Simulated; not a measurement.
# Electron–phonon scattering in WAu2 in the AlB2 type, part 3 of 4

Wanted: the electron–phonon coupling λ, α²F(ω) and the phonon-limited resistivity of WAu2 in the AlB2 type, on meshes from cheap to dear.

DFT PBE, scalar-relativistic, plane waves, PAW; PAW set soft_1.

So far. Step 5 (Phonons: q 2×2×2, k 4×4×6): Among the solved wavevectors the lowest mode, translations apart, is -88.7 cm⁻¹, imaginary. Step 6 (Lattice stability: q 3×3×3, k 6×6×9): Among the solved wavevectors the lowest mode, translations apart, is 19.2 cm⁻¹, so these are real on this k mesh. This mesh lacks the wavevector at which the coarser one was unstable. The relaxed cell has a = 4.666, c = 2.708 Å (conventional setting).

The structure was built from a prototype and need not be the compound's stable phase.

### 7. Electron–phonon run: q 3×3×3, k 6×6×9, scattering 8×8×12

Phonons, couplings and the Boltzmann equation in one run.

input.yaml reads:

```yaml
crystal:
  lattice:
    - [4.6663345672, 0.0, 0.0]
    - [-2.3331672836, 4.0411642777, 0.0]
    - [0.0, 0.0, 2.7084769574]
  atoms:
    - { symbol: W, position: [0.0, 0.0, 0.0] }
    - { symbol: Au, position: [0.3333333333, 0.6666666667, 0.5] }
    - { symbol: Au, position: [0.6666666667, 0.3333333333, 0.5] }
kpoints:
  mp_grid: { grid: [6, 6, 9] }
hamiltonian:
  xc: pbe
  pseudopotentials: { kind: paw, paw: { folder: soft_1 } }
scf:
  occupations: { method: methfessel_paxton, width: 0.2 }
output:
  eigenvalues: true
phonons:
  method: dfpt
  qmesh: [3, 3, 3]
  temperatures: { t_max: 1000, t_step: 50 }
  qpath:
    path:
      - [[0.0, 0.0, 0.0], [0.5, 0.0, 0.0], [0.33333333, 0.33333333, 0.0], [0.0, 0.0, 0.0], [0.0, 0.0, 0.5], [0.5, 0.0, 0.5], [0.33333333, 0.33333333, 0.5], [0.0, 0.0, 0.5]]
      - [[0.5, 0.0, 0.5], [0.5, 0.0, 0.0]]
      - [[0.33333333, 0.33333333, 0.5], [0.33333333, 0.33333333, 0.0]]
    npoints: 10
  electrical_resistivity:
    mesh: [8, 8, 12]
    temperatures: [20.0, 50.0, 77.0, 100.0, 150.0, 200.0, 300.0, 400.0, 600.0, 800.0]
  superconductivity: { mesh: [8, 8, 12] }
```

Command:

```console
$ dft run input.yaml --threads 4 --pin off --max-ram 12288MiB --backend cpu --events-out ev --progress --plain --runs-dir out
```

Numbers of over 12 decimals in the logs are rounded to 6 here.

Output:

```text
[...]
Crystal: 3 atoms, lattice volume = 51.075 Å³
Basis set: ecut = 420 eV, 999 PW (Γ), exchange–correlation on 64×64×40 points (8 copies of the dense FFT grid, shifted against one another)
Bands: 32, of which v1, the nominal top of the filled ones, is band 26 counted from 1 (25 counted from 0)
Symmetry: 24 space group operations
k-points: 35 of 324
[...]
SCF iter   1: F=—  HF=-36690.185564 eV  |F-HF|=—  |Δ(HF+E_count)|=         —  Δρ=1.49e-1  dr2=2.25e1  ethr=3.10e-3  ⟨swp⟩=4.4  Hψ=3640  notcnv=0
[...]
SCF iter  11: F=-36686.853855 eV  HF=-36686.853855 eV  |F-HF|=0.00e0  |Δ(HF+E_count)|=  2.91e-11  S|Δr|=    0.00e0  Δρ=7.70e-8  dr2=2.68e-12  ethr=1.00e-12  ⟨swp⟩=6.9  Hψ=4795  notcnv=0
SCF 1 converged in 11 iterations: F = -36686.853855 eV  dr2 = 2.68e-12
[...]
SCF iter   2: F=-36686.853855 eV  HF=-36686.853855 eV  |F-HF|=1.46e-11  |Δ(HF+E_count)|=   2.58e-9  S|Δr|=    0.00e0  Δρ=1.12e-7  dr2=5.38e-12  ethr=1.00e-12  ⟨swp⟩=3.6  Hψ=4737  notcnv=0
SCF 2 converged in 2 iterations: F = -36686.853855 eV  dr2 = 5.38e-12
[...]
SCF iter   1: F=—  HF=-36690.185564 eV  |F-HF|=—  |Δ(HF+E_count)|=         —  Δρ=1.49e-1  dr2=2.25e1  ethr=3.10e-3  ⟨swp⟩=4.4  Hψ=3640  notcnv=0
[...]
SCF iter  11: F=-36686.853855 eV  HF=-36686.853855 eV  |F-HF|=7.28e-12  |Δ(HF+E_count)|=  2.91e-11  S|Δr|=    0.00e0  Δρ=7.69e-8  dr2=2.67e-12  ethr=1.00e-12  ⟨swp⟩=3.0  Hψ=2657  notcnv=0
SCF 3 converged in 11 iterations: F = -36686.853855 eV  dr2 = 2.67e-12
[...]
SCF converged after 11 iterations
[...]
Free energy (F): -36686.853855 eV
[...]
Internal energy: -36686.849065 eV  (E = F + TS)
E sigma→0 (E₀):  -36686.852658 eV
Entropy (-TS):   -0.004790 eV (-1.597 meV/atom)
Fermi energy:    21.299069 eV
[...]
--- Band table (eV; the first three rows and the last of 35) ---
  k-point 0: bands = [... 22 lower, 17.8887, 17.8887, 18.6178, 18.6178, 23.5373, 23.5373, 23.8162, 26.4386, ... 2 higher]
  k-point 1: bands = [... 22 lower, 17.6490, 18.3744, 19.2881, 19.2881, 22.8972, 22.8972, 23.9228, 26.4127, ... 2 higher]
  k-point 2: bands = [... 22 lower, 17.0862, 19.9414, 20.3956, 20.3956, 21.8941, 21.8941, 24.2678, 25.8816, ... 2 higher]
  k-point 34: bands = [... 22 lower, 19.3673, 19.3673, 20.4780, 20.4780, 21.7191, 22.9505, 24.1574, 24.1574, ... 2 higher]
[...]
ASR residual: 3.851e-5 → 0.000e0 eV/Å²; symmetrization residual: 3.660e-7 eV/Å²
  ASR residual per site (eV/Å²): 3.71e-5 3.85e-5 3.85e-5
  Γ frequencies (cm⁻¹): 0.00 0.00 0.00 23.35 72.01 95.96 95.96 163.99 163.99
--- Phonons (arbitrary-q DFPT): 6 irreducible q on the 3×3×3 mesh ---
[...]
interpolated dispersion: 93 rows × 9 modes
[...]
--- Electrical resistivity: potentials and phonons of a 3×3×3 supercell ---
  scattering by harmonic phonons alone, with no dipole-dipole term; scattering by other electrons, impurities, surfaces and spin disorder is left out, and so is spin–orbit coupling
  the resistivity is that of a variational response, whose dependence on the energy is improved iteratively
  at the Fermi level of each mesh (of a tensor a third of its trace):
           mesh   spin    states/(eV spin)  plasma energy (eV)         λ      λ_tr    ħω_log (meV)
         8×8×12                     2.0446              4.1372    0.7332    0.9083           9.074
          4×4×6                     1.5466              4.5505    0.7160    0.6508           8.167
  resistivity on the deck's mesh, µΩ·cm:
     T (K)       trace/3  mesh converged            xx            yy            zz    lowest order   relaxation time
     20.00     5.5344e-1              no     5.7537e-1     5.7537e-1     5.0958e-1       8.1820e-1         5.5567e-1
     50.00      5.7660e0              no      5.8304e0      5.8304e0      5.6371e0        6.7647e0          5.5881e0
     77.00      1.1835e1              no      1.2087e1      1.2087e1      1.1332e1        1.3141e1          1.1523e1
    100.00      1.6874e1              no      1.7324e1      1.7324e1      1.5974e1        1.8424e1          1.6450e1
    150.00      2.7196e1              no      2.8050e1      2.8050e1      2.5487e1        2.9396e1          2.6515e1
    200.00      3.6955e1              no      3.8153e1      3.8153e1      3.4560e1        3.9913e1          3.6011e1
    300.00      5.5461e1              no      5.7197e1      5.7197e1      5.1991e1        6.0083e1          5.4007e1
    400.00      7.2831e1              no      7.5007e1      7.5007e1      6.8479e1        7.9230e1          7.0936e1
    600.00      1.0441e2              no      1.0760e2      1.0760e2      9.8023e1        1.1447e2          1.0186e2
    800.00      1.3260e2              no      1.3729e2      1.3729e2      1.2322e2        1.4631e2          1.2961e2
  mean free path at 20 K (of a tensor a third of its trace): 335 nm by what each carries, 189 by the Fermi surface alone
  Hall coefficient in a weak field at 20 K (a third of the trace): 6.064e-11 m³/C (how far it moves between the two finest meshes is not known); by each state's relaxation time: 7.968e-11 m³/C; by a constant relaxation time: 8.357e-12 m³/C
[...]
the resistivity times a path that all electrons share, by the Fermi surface of the deck's mesh alone (a third of the trace): 1.046e-15 Ω·m²
  not converged in the mesh (λ; λ_tr; the resistivity at 20 K by 35.76 %; the resistivity at 50 K by 48.54 %; the resistivity at 77 K by 48.12 %; the resistivity at 100 K by 47.83 %; the resistivity at 150 K by 47.59 %; the resistivity at 200 K by 47.64 %; the resistivity at 300 K by 48.05 %; the resistivity at 400 K by 48.37 %; the resistivity at 600 K by 47.81 %; the resistivity at 800 K by 45.96 %): between neighb [...]
  vibrations of 27 cells: unjudged by the run; compare a larger repeat
  the changes of the potential over all sites missed a rigid shift's by 0.00 % (the site terms' by 0.01 %)
  at the force constants' own smearing the fine mesh and the k-points of their solves give squared frequencies that differ by 81.0 % of the larger at the most, at (0, 0, 0)
--- Superconductivity: potentials and phonons of a 3×3×3 supercell ---
           mesh         λ    ħω_log (meV)  μ* declared at (meV)
         8×8×12    0.7332           9.074               11.452
          4×4×6    0.7160           8.167               10.846
  λ by the species' shares of the modes' patterns: W 0.3568, Au 0.3764
  with the Fermi level up to 23.7 meV (the hardest mode) off, states and modes as they are: density of states 1.6537 to 2.1001 /eV of one spin and cell, λ 0.6167 to 0.7432
  transition temperature on the deck's mesh (K), isotropic and anisotropic, restricted to the Fermi surface (FSR) and over the full bandwidth (FBW), and the last with the density of states resolved in a narrower window:
        μ*   McMillan   Allen–Dynes      iso. FSR      iso. FBW    aniso. FSR    aniso. FBW  narrow window
      0.08      4.722         4.944         4.650         4.556         5.336         5.236          5.210
      0.10      4.086         4.260         3.906         3.835         4.618         4.539          4.518
      0.12      3.483         3.618         3.229         3.173         3.963         3.897          3.883
      0.13      3.195         3.313         2.917         2.865         3.659         3.598          3.588
      0.14      2.917         3.021         2.623         2.574         3.372         3.313          3.308
      0.16      2.394         2.472         2.088         2.040         2.845         2.788          2.791
      0.20      1.490         1.532         1.230         1.175         1.980         1.919          1.937
  isotope coefficients −∂ln Tc/∂ln M under μ* = 0.13, the force constants as they are, of the isotropic transitions restricted to the Fermi surface and over the full bandwidth: W 0.216 and 0.210, Au 0.197 and 0.193
  gaps at the Fermi level over the full bandwidth under μ* = 0.1, 1.135 K: 0.373 to 1.137 meV
[...]
not converged in the mesh (λ, the transition temperature): between neighbouring meshes, the two finest first, λ moves by 2.34 % and the anisotropic transition temperature over the full bandwidth at μ* = 0.13 by 11.92 %; converged means that the two finest part by at most 2.00 % and 5.00 %
  vibrations of 27 cells: unjudged by the run; compare a larger repeat
[...]
```

Run time: 2.3 min. Hardware: 4 threads of Intel Xeon Platinum 8488C (Sapphire Rapids), shared host; peak memory 2 GiB.

Numbers from this step:

| Property | Result |
| --- | --- |
| resistivity at 300 K | 55.46 μΩ cm, mean of the axes |
| coupling constant λ | 0.7332 |
| density of states at the Fermi level | 2.045 states/eV a spin and cell |
| log mean phonon energy ħω_log | 9.074 meV |
| transport coupling constant λ_tr | 0.7609, 0.7609, 1.203 (xx, yy, zz) |
| Drude plasma energy | 3.701, 3.701, 4.894 eV (xx, yy, zz) |
| resistivity times mean free path | 11.09, 11.09, 9.198 × 10⁻¹⁶ Ω m² (xx, yy, zz) |
| second-moment phonon energy ħω₂ | 11.45 meV |

The Eliashberg function α²F has structure finer than the step of the table below, so its rows give means over 1 meV, whole bins alone (the curve runs from 0.092 to 23.6 meV). Peaks (meV: height): α²F 4.7: 0.284, 11.2: 0.945, 19.3: 0.307, 20.8: 0.509; α²F tr 4.7: 0.253, 7.3: 0.455, 11.6: 1.35, 19.3: 0.281, 20.8: 0.408.

The Eliashberg function α²F by phonon energy; means over each step:

```
phonon energy (meV)      α²F   α²F tr
                  1  0.00236  0.00214
                  2   0.0134   0.0144
                  3   0.0239   0.0248
                  4   0.0787   0.0696
                  5    0.176    0.162
                  6   0.0585   0.0576
                  7    0.131    0.299
                  8    0.190    0.363
                  9    0.194    0.209
                 10    0.349    0.388
                 11    0.675    0.903
                 12    0.600    0.912
                 13    0.122    0.158
                 14   0.0956    0.111
                 15   0.0620   0.0620
                 16   0.0731   0.0647
                 17   0.0951   0.0752
                 18    0.138    0.112
                 19    0.172    0.153
                 20    0.272    0.208
                 21    0.276    0.232
                 22   0.0211   0.0225
                 23  0.00665  0.00669
```

The run reports squared frequencies that differ by up to 81 % between the solve mesh and the fine mesh. Some states were left unconverged by the eigensolver. By its own test the run is not converged in the mesh. λ = 0.733 and 55.5 μΩ cm at 300 K. The run's own test puts 48 % between its two finest meshes on the component of the resistivity at 300 K that moves most, so it is not converged. A coarser mesh gave an imaginary mode at a wavevector that this mesh lacks.

### 8. Coupling and resistivity: scattering mesh 12×12×20

The next rung changes the scattering mesh, which samples the Fermi surface.

Edit input.yaml of step 7 so:

```diff
@@ -29,4 +29,4 @@
   electrical_resistivity:
-    mesh: [8, 8, 12]
+    mesh: [12, 12, 20]
     temperatures: [20.0, 50.0, 77.0, 100.0, 150.0, 200.0, 300.0, 400.0, 600.0, 800.0]
-  superconductivity: { mesh: [8, 8, 12] }
+  superconductivity: { mesh: [12, 12, 20] }
```

Output:

```text
[...]
Crystal: 3 atoms, lattice volume = 51.075 Å³
Basis set: ecut = 420 eV, 999 PW (Γ), exchange–correlation on 64×64×40 points (8 copies of the dense FFT grid, shifted against one another)
Bands: 32, of which v1, the nominal top of the filled ones, is band 26 counted from 1 (25 counted from 0)
Symmetry: 24 space group operations
k-points: 35 of 324
[...]
0.20      1.517         1.559         1.256         1.240         1.970         1.953          1.965
[...]
not converged in the mesh (λ): between neighbouring meshes, the two finest first, λ moves by 5.69 % and 19.05 % and the anisotropic transition temperature over the full bandwidth at μ* = 0.13 by 4.64 % and 20.72 %; converged means that the two finest part by at most 2.00 % and 5.00 %
  vibrations of 27 cells: unjudged by the run; compare a larger repeat
[...]
[key lines of the parts left out:]
SCF converged after 11 iterations
Free energy (F): -36686.853855 eV
Fermi energy:    21.299069 eV
```

Run time: 7.3 min. Hardware: 4 threads; peak memory 7 GiB; 28 min of CPU time.

Numbers from this step:

```
resistivity at 300 K                 : 46.55 μΩ cm, mean of the axes
coupling constant λ                  : 0.736
density of states at the Fermi level : 1.989 states/eV a spin and cell
log mean phonon energy ħω_log        : 9.091 meV
transport coupling constant λ_tr     : 0.7647, 0.7647, 1.037 (xx, yy, zz)
Drude plasma energy                  : 4.155, 4.155, 5.375 eV (xx, yy, zz)
resistivity times mean free path     : 9.361, 9.361, 8.83 × 10⁻¹⁶ Ω m² (xx, yy, zz)
second-moment phonon energy ħω₂      : 11.37 meV
```

The run reports squared frequencies that differ by up to 78 % between the solve mesh and the fine mesh. Some states were left unconverged by the eigensolver. By its own test the run is not converged in the mesh. λ = 0.736 and 46.5 μΩ cm at 300 K, against 0.733 and 55.5 in the run with q 3×3×3, k 6×6×9, scattering 8×8×12 (+0.4 % and -16.1 %). The run's own test puts 27 % between its two finest meshes on the component of the resistivity at 300 K that moves most, more than that change. A coarser mesh gave an imaginary mode at a wavevector that this mesh lacks.

### 9. Electron–phonon run: q 3×3×3, k 6×6×12, scattering 12×12×16

The next rung changes the k mesh of the density and its response; the scattering mesh, which samples the Fermi surface.

Edit input.yaml of step 8 so:

```diff
@@ -10,3 +10,3 @@
 kpoints:
-  mp_grid: { grid: [6, 6, 9] }
+  mp_grid: { grid: [6, 6, 12] }
 hamiltonian:
@@ -29,4 +29,4 @@
   electrical_resistivity:
-    mesh: [12, 12, 20]
+    mesh: [12, 12, 16]
     temperatures: [20.0, 50.0, 77.0, 100.0, 150.0, 200.0, 300.0, 400.0, 600.0, 800.0]
-  superconductivity: { mesh: [12, 12, 20] }
+  superconductivity: { mesh: [12, 12, 16] }
```

Output:

```text
[...]
Crystal: 3 atoms, lattice volume = 51.075 Å³
Basis set: ecut = 420 eV, 999 PW (Γ), exchange–correlation on 64×64×40 points (8 copies of the dense FFT grid, shifted against one another)
Bands: 32, of which v1, the nominal top of the filled ones, is band 26 counted from 1 (25 counted from 0)
Symmetry: 24 space group operations
k-points: 49 of 432
[...]
0.13      2.596         2.681         2.327         2.383         2.828         2.868          2.863
      0.14      2.340         2.414         2.065         2.111         2.564         2.594          2.591
      0.16      1.864         1.918         1.596         1.625         2.085         2.100          2.102
      0.20      1.073         1.100         0.871         0.879         1.318         1.314          1.323
[...]
vibrations of 27 cells: unjudged by the run; compare a larger repeat
[...]
[key lines of the parts left out:]
SCF converged after 11 iterations
Free energy (F): -36686.837716 eV
Fermi energy:    21.286681 eV
```

It took 7.5 min on 4 threads; peak memory 7 GiB.

This step gave:

```yaml
zero_point_energy: 0.05949 eV/cell
highest_frequency_solved_or_plainly_interpolated: 190.1 cm⁻¹
resistivity_at_300_k: 50.78 μΩ cm, mean of the axes
coupling_constant_lambda: 0.6814
density_of_states_at_the_fermi_level: 1.9 states/eV a spin and cell
log_mean_phonon_energy_omega_log: 9.089 meV
transport_coupling_constant_lambda_tr: 0.7151, 0.7151, 0.8401 (xx, yy, zz)
drude_plasma_energy: 4.211, 4.211, 3.986 eV (xx, yy, zz)
resistivity_times_mean_free_path: 9.087, 9.087, 12.85 × 10⁻¹⁶ Ω m² (xx, yy, zz)
second_moment_phonon_energy_omega: 11.48 meV
```

(Part 3 of 4 ends here.)

[Logs are printed without paths, hosts, clocks, repeated set-up lines and the standing remarks that a program may print on its own settings, such as how far it seeks lower states.]

[Hosts, paths, dates, database ids (printed as entryN), source tags and the programs' standing remarks are cut or masked in the printed files.]
